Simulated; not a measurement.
# Simulated STM of Fe monolayer on Ru(0001), started antiferromagnetic, part 2 of 3

Aim: Tersoff-Hamann images and vacuum spectra of Fe monolayer on Ru(0001), started antiferromagnetic.

Plane-wave DFT, PBE, built-in PAW (the session's first sound run).

So far, work function, upper face (eV): step 2 (relaxing the slab) 4.68.

## 3. Band densities for the images (continued)

Band density in the ca plane at fractional y = 0.000, with atoms of Ru and Fe within 0.2 Å of it.

Ten steps, logarithmic in the rise over the least value, from '0' (0.00 Å⁻³) to '9' (0.26 Å⁻³), each cell a mean:
```
66653001101345532110012588621000000000000000
44432112211134321112111344421000000000000000
22211133321112211123321112221000000000000000
21111233321111111123321111211000000000000000
33321122221123321122211232221000000000000000
55652011111245431111111477531000000000000000
66763001001345542100001599721000000000000000
66653001101345532111012588621000000000000000
45432112211134421112111345421000000000000000
22211133321112211123321112221000000000000000
21111233321111111123321111211000000000000000
33321122221123311122211232221000000000000000
55652011111245431111111466531000000000000000
66763001001345542100001599721000000000000000
```
Columns run along c (16.0 Å, from fractional 0.31 to 0.94 of the cell), rows up along a (5.4 Å). Atoms in or near the plane, at fractional coordinates: Ru at (0.33, 0.00), Ru at (0.33, 0.50), Ru at (0.50, 0.00), Ru at (0.50, 0.50), Fe at (0.67, 0.00), Fe at (0.67, 0.50).

Band density in the ca plane at fractional y = 0.000, with atoms of Ru and Fe within 0.2 Å of it.

Values in units of 1e-1 Å⁻³, 8 rows by 16 columns, each cell a mean:
```
1.8 0.7 0.1 0.1 0.9 0.8 0.1 0.2 1.3 2.6 0.1 0.0 0.0 0.0 0.0 0.0
0.3 0.1 0.4 0.2 0.2 0.2 0.3 0.4 0.2 0.3 0.1 0.0 0.0 0.0 0.0 0.0
0.6 0.2 0.3 0.2 0.3 0.3 0.2 0.3 0.3 0.4 0.1 0.0 0.0 0.0 0.0 0.0
2.3 1.0 0.1 0.1 1.0 1.0 0.1 0.1 1.8 4.6 0.1 0.0 0.0 0.0 0.0 0.0
1.8 0.7 0.1 0.1 0.9 0.8 0.1 0.2 1.3 2.7 0.1 0.0 0.0 0.0 0.0 0.0
0.3 0.1 0.4 0.2 0.2 0.2 0.3 0.4 0.2 0.3 0.1 0.0 0.0 0.0 0.0 0.0
0.6 0.2 0.3 0.2 0.3 0.3 0.2 0.3 0.3 0.4 0.1 0.0 0.0 0.0 0.0 0.0
2.3 1.0 0.1 0.1 1.0 1.0 0.1 0.1 1.8 4.7 0.1 0.0 0.0 0.0 0.0 0.0
```
Columns run along c (16.0 Å, from fractional 0.31 to 0.94 of the cell), rows up along a (5.4 Å). Atoms in or near the plane, at fractional coordinates: Ru at (0.33, 0.00), Ru at (0.33, 0.50), Ru at (0.50, 0.00), Ru at (0.50, 0.50), Fe at (0.67, 0.00), Fe at (0.67, 0.50).

By hand: a state at energy E under a flat barrier decays with κ = 0.512 √(barrier in eV) Å⁻¹. For the window at +0.1 V the mean barrier is 4.68 − (+0.05) = 4.63 eV, so κ = 1.10 Å⁻¹ for states at the zone centre; the fit gives 1.06 Å⁻¹. It is smaller, as where the barrier has not reached its full height so near the surface.

Over the biases and setpoints the corrugation runs from 0.0010 to 0.034 Å.

## 4. Another functional: hamiltonian.xc = "lda"

This step: plane-wave DFT, LDA, built-in PAW; Tersoff-Hamann images, but for the change named below.

The geometry is kept and the functional is LDA; other changes against the main runs: but for the change named below files.

The input, input.yaml:

```yaml
crystal:
  lattice:
    - [5.4, 0.0, 0.0]
    - [1.35, 2.3382685902, 0.0]
    - [0.0, 0.0, 25.4305687671]
  atoms:
    - { symbol: Ru, position: [0.0, 0.0, 0.3342434091] }
    - { symbol: Ru, position: [0.5, 0.0, 0.3342434091] }
    - { symbol: Ru, position: [0.33333333, 0.66666667, 0.4183311863] }
    - { symbol: Ru, position: [0.83333333, 0.66666667, 0.4183311863] }
    - { symbol: Ru, position: [1.16559e-05, -1.16559e-05, 0.5028913296] }
    - { symbol: Ru, position: [0.5000116505, -1.16505e-05, 0.5028913288] }
    - { symbol: Ru, position: [0.3324167445, 0.6675832555, 0.5882355172] }
    - { symbol: Ru, position: [0.8324167237, 0.6675832763, 0.5882355147] }
    - { symbol: Fe, position: [-0.0002903159, 0.0002903159, 0.6664748159], spin: 3.0 }
    - { symbol: Fe, position: [0.4997096876, 0.0002903124, 0.6664748197], spin: -3.0 }
magnetization:
  spin_polarized: true
kpoints:
  mp_grid: { grid: [12, 24, 1] }
hamiltonian:
  xc: lda
scf:
  occupations: { method: fermi_dirac, width: 0.05 }
  convergence: { dr2_threshold: 1.0e-09 }
  n_extra_bands: 22
efield:
  axis: 3
  dipole_correction: true
  ramp_position: 0.97
  ramp_width: 0.06
output:
  band_densities: [{ e_range: [-0.5, 0] }, { e_range: [0, 0.5] }]
  write_potential: true
  write_density: true
  volumetric_format: npy
```

On the command line:

```bash
dft run input.yaml --threads 4 --pin off --max-ram 12288MiB --backend cpu --events-out ev --progress --plain --runs-dir out
```

Elapsed: 5.9 min, on 4 threads of Arm Neoverse V2, shared host; peak memory 5.1 GiB; 23 min of CPU time.

This step gave:

```yaml
energy_at_zero_smearing: -54900.4841 eV
work_function_upper_face: 4.999 eV
work_function_lower_face: 5.403 eV
dipole_along_the_normal: 0.02822 e·Å
decay_constant_at_minus_0p5_v: 1.203 Å⁻¹
decay_constant_at_plus_0p5_v: 1.116 Å⁻¹
step_between_the_vacuum_levels: -0.4044 eV
```

Tip height over the top atom over a1 and a2. Constant current at the density 3.305e-04 e/Å^3, sample bias -0.5 V.

Ten even steps from '_' (2.995 Å) to '@' (3.006 Å):
```
++==--====++**####**++==--====++**####**
====--======++++++++====--======++++++++
==----================----==============
------====----------------====----------
::::--====----::::::::::--====----::::::
..::--====--::....__..::--====--::....__
__..--======--..______..--======--..____
__..::==++==--..______..::==++==--..____
____::==++++==::________::==++++==::____
____::==****++--..______::==****++--..__
____::==**##**==::______::==**##**==::__
____::==##%%##++--______::==##%%##++--__
____::==##%%%%##==::____::==##%%%%##==::
....::==##@@@@%%++--....::==##@@@@%%++--
::..::==##@@@@@@##==::..::==##@@@@@@##==
--::::==##@@@@@@##++--::::==##@@@@@@##++
==::--==**%%@@@@%%**==::--==**%%@@@@%%**
==----==**%%@@@@%%**==----==**%%@@@@%%**
++----==++##%%@@%%**++----==++##%%@@%%**
++==--==++**##%%##**++==--==++**##%%##**
```
Columns: a1 from 0 to 0.95; rows upwards: a2 from 0 to 0.95.

Tip height over the top atom over a1 and a2. Constant current at the density 3.305e-04 e/Å^3, sample bias -0.5 V, tip polarisation 0.4 along the up spin.

Ten even steps from '0' (2.94 Å) to '9' (3.05 Å):
```
99987543100001356789
99987643100001346789
99987643200001345789
99987643210001245678
99887643210011345678
88887643211012345678
88877643211112345677
88877643211112345677
78776543211122455677
77776543211123456677
77776543211123456777
87776543211123456778
88776543211123467788
88776542111123467888
98776542100123467889
98876542100013467899
99876542100012467899
99876542100012457899
99876542100012457899
99987542100002356899
```
Columns: a1 from 0 to 0.95; rows upwards: a2 from 0 to 0.95.

Tip height over the top atom over a1 and a2. Constant current at the density 3.068e-04 e/Å^3, sample bias +0.5 V.

Ten even steps from '_' (2.991 Å) to '@' (3.006 Å):
```
%%%%%%**++----==**##%%%%%%**++----==**##
%%%%%%##**++==++**##%%%%%%##**++==++**##
%%%%%%##********##%%%%%%%%##********##%%
%%%%%%##********%%%%%%%%%%##********%%%%
%%%%##********##%%%%%%%%##********##%%%%
%%%%##********%%%%@@%%%%##********%%%%@@
@@%%****++****%%@@@@@@%%****++****%%@@@@
@@%%**++==++**%%@@@@@@%%**++==++**%%@@@@
@@%%**------**##@@@@@@%%**------**##@@@@
@@##++--::--==**%%@@@@##++--::--==**%%@@
@@##++--::::--**%%@@@@##++--::::--**%%@@
@@##++::....::++%%@@@@##++::....::++%%@@
@@%%++::____::==##%%@@%%++::____::==##%%
%%%%++::____..--**%%%%%%++::____..--**%%
%%%%**--______::**%%%%%%**--______::**%%
%%%%**--..____::++##%%%%**--..____::++##
%%%%**--::____::==##%%%%**--::____::==##
%%%%##++::....::==**%%%%##++::....::==**
%%%%##**--::::::==**%%%%##**--::::::==**
%%%%%%**==--::--++**%%%%%%**==--::--++**
```
Columns: a1 from 0 to 0.95; rows upwards: a2 from 0 to 0.95.

Tip height over the top atom over a1 and a2. Constant current at the density 3.068e-04 e/Å^3, sample bias +0.5 V, tip polarisation 0.4 along the up spin.

Values in Å, 12 rows by 16 columns, each cell a mean:
```
3.013 3.012 3.007 3.001 2.995 2.992 2.990 2.991 2.993 2.995 2.997 2.999 3.001 3.004 3.008 3.012
3.012 3.011 3.007 3.003 2.999 2.997 2.996 2.996 2.995 2.996 2.998 2.999 3.000 3.003 3.006 3.009
3.009 3.008 3.006 3.003 3.001 3.001 3.001 3.001 2.999 2.998 2.998 2.999 3.000 3.002 3.004 3.007
3.004 3.003 3.002 3.000 3.000 3.002 3.005 3.006 3.004 3.002 3.000 2.999 3.000 3.001 3.003 3.004
3.002 2.999 2.997 2.996 2.997 3.001 3.005 3.008 3.007 3.005 3.002 3.000 3.000 3.002 3.003 3.003
3.000 2.996 2.992 2.990 2.992 2.997 3.003 3.008 3.009 3.006 3.003 3.001 3.001 3.002 3.003 3.003
3.000 2.994 2.989 2.985 2.986 2.992 2.998 3.005 3.008 3.007 3.004 3.002 3.002 3.004 3.005 3.005
3.002 2.995 2.988 2.982 2.982 2.986 2.993 3.001 3.006 3.007 3.005 3.002 3.003 3.005 3.007 3.007
3.006 2.998 2.990 2.982 2.979 2.982 2.988 2.996 3.002 3.005 3.004 3.002 3.003 3.006 3.009 3.009
3.010 3.003 2.994 2.986 2.980 2.979 2.984 2.991 2.998 3.001 3.002 3.002 3.003 3.006 3.010 3.012
3.012 3.007 2.999 2.990 2.983 2.981 2.983 2.988 2.994 2.998 3.001 3.001 3.002 3.006 3.010 3.013
3.014 3.010 3.003 2.996 2.988 2.985 2.985 2.988 2.993 2.996 2.999 3.000 3.002 3.005 3.010 3.013
```
Columns: a1 from 0 to 0.95; rows upwards: a2 from 0 to 0.95.

Site moment by atom:

```
atom  site moment (μB)
 Ru1              0.06
 Ru2             -0.06
 Ru3              0.04
 Ru4             -0.04
 Ru5              0.05
 Ru6             -0.05
 Ru7              0.01
 Ru8             -0.01
 Fe9              2.37
Fe10             -2.37
```

The work function comes to 5.00 eV, +0.32 eV from the first level.

## 5. Another functional: hamiltonian.xc = "rpbe"

This step: plane-wave DFT, RPBE, built-in PAW; Tersoff-Hamann images, but for the change named below.

The geometry is kept and the functional is RPBE; other changes against the main runs: but for the change named below files.

Changes to input.yaml since step 4:

```diff
@@ -21,3 +21,3 @@
 hamiltonian:
-  xc: lda
+  xc: rpbe
 scf:
```

It took 5.4 min on 4 threads; peak memory 5.2 GiB; 22 min of CPU time.

This step gave:

```yaml
energy_at_zero_smearing: -56054.4075 eV
work_function_upper_face: 4.529 eV
work_function_lower_face: 4.880 eV
dipole_along_the_normal: 0.02452 e·Å
decay_constant_at_minus_0p5_v: 1.110 Å⁻¹
decay_constant_at_plus_0p5_v: 1.040 Å⁻¹
step_between_the_vacuum_levels: -0.3514 eV
```

Tip height over the top atom over a1 and a2. Constant current at the density 3.474e-04 e/Å^3, sample bias -0.5 V.

Ten even steps from '_' (2.992 Å) to '@' (3.006 Å):
```
____::++##@@@@##++::____::++##@@@@##++::
____::++##@@@@##++::____::++##@@@@##++::
____::++##%%@@##++::____::++##%%@@##++::
....::++##%%%%##++--....::++##%%%%##++--
::..::++##%%%%##++--::..::++##%%%%##++--
::::--++##%%%%##++==::::--++##%%%%##++==
::::--++##%%%%##++==::::--++##%%%%##++==
----==++##@@%%##++==----==++##@@%%##++==
----++**##@@@@##++==----++**##@@@@##++==
----++**%%@@@@##++==----++**%%@@@@##++==
----++##%%@@@@##++==----++##%%@@@@##++==
----++##%%@@@@##++==----++##%%@@@@##++==
::--++##@@@@@@##++--::--++##@@@@@@##++--
::--++##@@@@@@##++--::--++##@@@@@@##++--
::::++##@@@@@@##++::::::++##@@@@@@##++::
..::==**%%@@@@##++::..::==**%%@@@@##++::
__..--**%%@@@@##++::__..--**%%@@@@##++::
__..--++%%@@@@##++..__..--++%%@@@@##++..
____::++##@@@@##++..____::++##@@@@##++..
____::++##@@@@##++..____::++##@@@@##++..
```
Columns: a1 from 0 to 0.95; rows upwards: a2 from 0 to 0.95.

Tip height over the top atom over a1 and a2. Constant current at the density 3.474e-04 e/Å^3, sample bias -0.5 V, tip polarisation 0.4 along the up spin.

Values in Å, 12 rows by 16 columns, each cell a mean:
```
3.05 3.05 3.04 3.03 3.01 2.99 2.96 2.94 2.92 2.93 2.95 2.97 3.00 3.02 3.04 3.04
3.05 3.05 3.04 3.03 3.01 2.99 2.97 2.95 2.93 2.93 2.95 2.97 3.00 3.02 3.03 3.04
3.04 3.04 3.04 3.03 3.01 2.99 2.97 2.95 2.94 2.94 2.95 2.97 2.99 3.01 3.03 3.04
3.04 3.04 3.04 3.03 3.01 3.00 2.98 2.96 2.95 2.95 2.96 2.97 2.99 3.01 3.02 3.03
3.03 3.03 3.03 3.02 3.01 3.00 2.98 2.96 2.96 2.96 2.96 2.98 3.00 3.01 3.02 3.03
3.03 3.03 3.03 3.02 3.01 2.99 2.98 2.97 2.96 2.96 2.97 2.99 3.00 3.02 3.02 3.03
3.03 3.03 3.02 3.02 3.00 2.99 2.97 2.96 2.96 2.96 2.98 2.99 3.01 3.02 3.03 3.03
3.04 3.03 3.02 3.01 3.00 2.98 2.97 2.96 2.95 2.96 2.98 2.99 3.01 3.03 3.03 3.04
3.04 3.03 3.03 3.01 3.00 2.98 2.96 2.95 2.95 2.96 2.97 2.99 3.02 3.03 3.04 3.04
3.04 3.04 3.03 3.02 3.00 2.98 2.95 2.94 2.94 2.95 2.97 2.99 3.02 3.03 3.04 3.05
3.05 3.04 3.03 3.02 3.00 2.98 2.95 2.93 2.93 2.94 2.96 2.99 3.01 3.03 3.04 3.05
3.05 3.05 3.04 3.02 3.00 2.98 2.96 2.93 2.92 2.93 2.95 2.98 3.01 3.03 3.04 3.05
```
Columns: a1 from 0 to 0.95; rows upwards: a2 from 0 to 0.95.

Tip height over the top atom over a1 and a2. Constant current at the density 2.766e-04 e/Å^3, sample bias +0.5 V.

Values in Å, 12 rows by 16 columns, each cell a mean:
```
2.987 2.991 2.999 3.005 3.005 3.002 2.996 2.989 2.987 2.991 2.999 3.005 3.005 3.002 2.996 2.989
2.991 2.993 2.999 3.005 3.009 3.007 3.002 2.995 2.991 2.993 2.999 3.005 3.009 3.007 3.002 2.995
2.996 2.995 2.999 3.005 3.011 3.011 3.008 3.002 2.996 2.995 2.999 3.005 3.011 3.011 3.008 3.002
3.002 2.999 3.000 3.005 3.010 3.013 3.011 3.008 3.002 2.999 3.000 3.005 3.010 3.013 3.011 3.008
3.005 3.002 3.000 3.003 3.008 3.011 3.012 3.010 3.005 3.002 3.000 3.003 3.008 3.011 3.012 3.010
3.007 3.003 3.001 3.001 3.004 3.008 3.010 3.010 3.007 3.003 3.001 3.001 3.004 3.008 3.010 3.010
3.007 3.004 3.001 2.999 2.999 3.002 3.005 3.007 3.007 3.004 3.001 2.999 2.999 3.002 3.005 3.007
3.004 3.003 3.000 2.997 2.995 2.997 2.999 3.002 3.004 3.003 3.000 2.997 2.995 2.997 2.999 3.002
3.000 3.001 3.000 2.997 2.994 2.992 2.993 2.996 3.000 3.001 3.000 2.997 2.994 2.992 2.993 2.996
2.994 2.998 3.000 2.999 2.994 2.990 2.988 2.988 2.994 2.998 3.000 2.999 2.994 2.990 2.988 2.988
2.989 2.995 3.000 3.000 2.996 2.992 2.987 2.985 2.989 2.995 3.000 3.000 2.996 2.992 2.987 2.985
2.986 2.992 2.999 3.002 3.001 2.996 2.989 2.985 2.986 2.992 2.999 3.002 3.001 2.996 2.989 2.985
```
Columns: a1 from 0 to 0.95; rows upwards: a2 from 0 to 0.95.

Tip height over the top atom over a1 and a2. Constant current at the density 2.766e-04 e/Å^3, sample bias +0.5 V, tip polarisation 0.4 along the up spin.

Ten even steps from '_' (2.947 Å) to '@' (3.021 Å):
```
@@@@@@@@%%##**==::____..::++**##%%@@@@@@
@@@@@@@@@@%%##++--::....::==**##%%@@@@@@
@@@@@@@@@@@@%%**++--::::::==**##%%%%@@@@
@@@@@@@@@@@@@@##**==--::--==**##%%%%@@@@
%%%%@@@@@@@@@@%%##**======++**##%%%%%%%%
%%%%%%@@@@@@@@@@%%##**++++++**##%%%%%%%%
%%%%%%%%%%@@@@@@%%%%##**++****##%%%%%%%%
%%######%%%%@@@@%%%%####****####%%%%%%%%
############%%%%%%%%%%##########%%%%%%%%
####********####%%%%%%%%######%%%%%%%%%%
####**++++++****##%%%%%%%%%%%%%%%%%%%%%%
%%##**++++==++++**####%%%%%%%%%%%%@@@@%%
%%##**++========++**####%%%%%%%%@@@@@@%%
%%##**++==--------==**####%%%%%%@@@@@@@@
%%%%##++==--::::::--==**##%%%%%%@@@@@@@@
@@%%##**++--::....::--++**##%%%%@@@@@@@@
@@%%%%##++==::..____::==++##%%%%@@@@@@@@
@@@@%%##**==--..____..::++**##%%@@@@@@@@
@@@@@@%%##++==::______::==**##%%@@@@@@@@
@@@@@@@@%%**++--..____..--++##%%%%@@@@@@
```
Columns: a1 from 0 to 0.95; rows upwards: a2 from 0 to 0.95.

Site moment by atom:

```
atom  site moment (μB)
 Ru1              0.07
 Ru2             -0.07
 Ru3              0.05
 Ru4             -0.05
 Ru5              0.07
 Ru6             -0.07
 Ru7              0.02
 Ru8             -0.02
 Fe9              2.60
Fe10             -2.60
```

The work function comes to 4.53 eV, -0.15 eV from the first level.

## 6. A changed input

This step: plane-wave DFT, PBE, built-in PAW; Tersoff-Hamann images.

A run with a changed input: it repeats the earlier run that gave the images with kpoints.mp_grid.grid from [12, 24, 1] to [3, 6, 1]; its output block differs too.

Changes to input.yaml since step 5:

```diff
@@ -19,5 +19,5 @@
 kpoints:
-  mp_grid: { grid: [12, 24, 1] }
+  mp_grid: { grid: [3, 6, 1] }
 hamiltonian:
-  xc: rpbe
+  xc: pbe
 scf:
```

Run time: 29 s. Hardware: 4 threads; peak memory 1.3 GiB.

```
                                                   quantity  this run  earlier run  difference
                             work function, upper face (eV)     4.624        4.683      -0.059
                             work function, lower face (eV)     4.905        5.049       -0.14
                              dipole along the normal (e·Å)   0.01958      0.02556     -0.0060
                             decay constant at -0.5 V (Å⁻¹)     1.204        1.141       0.063
               corrugation at -0.5 V, setpoint from 3 Å (Å)   0.01356      0.01092      0.0026
corrugation at -0.5 V, setpoint from 3 Å, polarised tip (Å)    0.1204       0.1222     -0.0018
                             decay constant at +0.5 V (Å⁻¹)     1.058        1.070      -0.013
               corrugation at +0.5 V, setpoint from 3 Å (Å)   0.01914      0.02353     -0.0044
```

What moves beyond 0.01 in its unit (for the dipole 0.5 % and 5e-5 e·Å, for corrugations under 0.1 Å a tenth of their size): dipole along the normal (-0.00598 e·Å), work function, lower face (-0.144 eV), decay constant at -0.5 V (+0.0626 Å⁻¹), work function, upper face (-0.0588 eV) and corrugation at +0.5 V, setpoint from 3 Å (-0.00439 Å), among others.

The change shows in the results, which are not taken further.

(Continued in part 3 of 3.)

[Logs are printed without paths, hosts, clocks, repeated set-up lines and the standing remarks that a program may print on its own settings, such as how far it seeks lower states.]

[Hosts, paths, dates, database ids (printed as entryN), source tags and the programs' standing remarks are cut or masked in the printed files.]
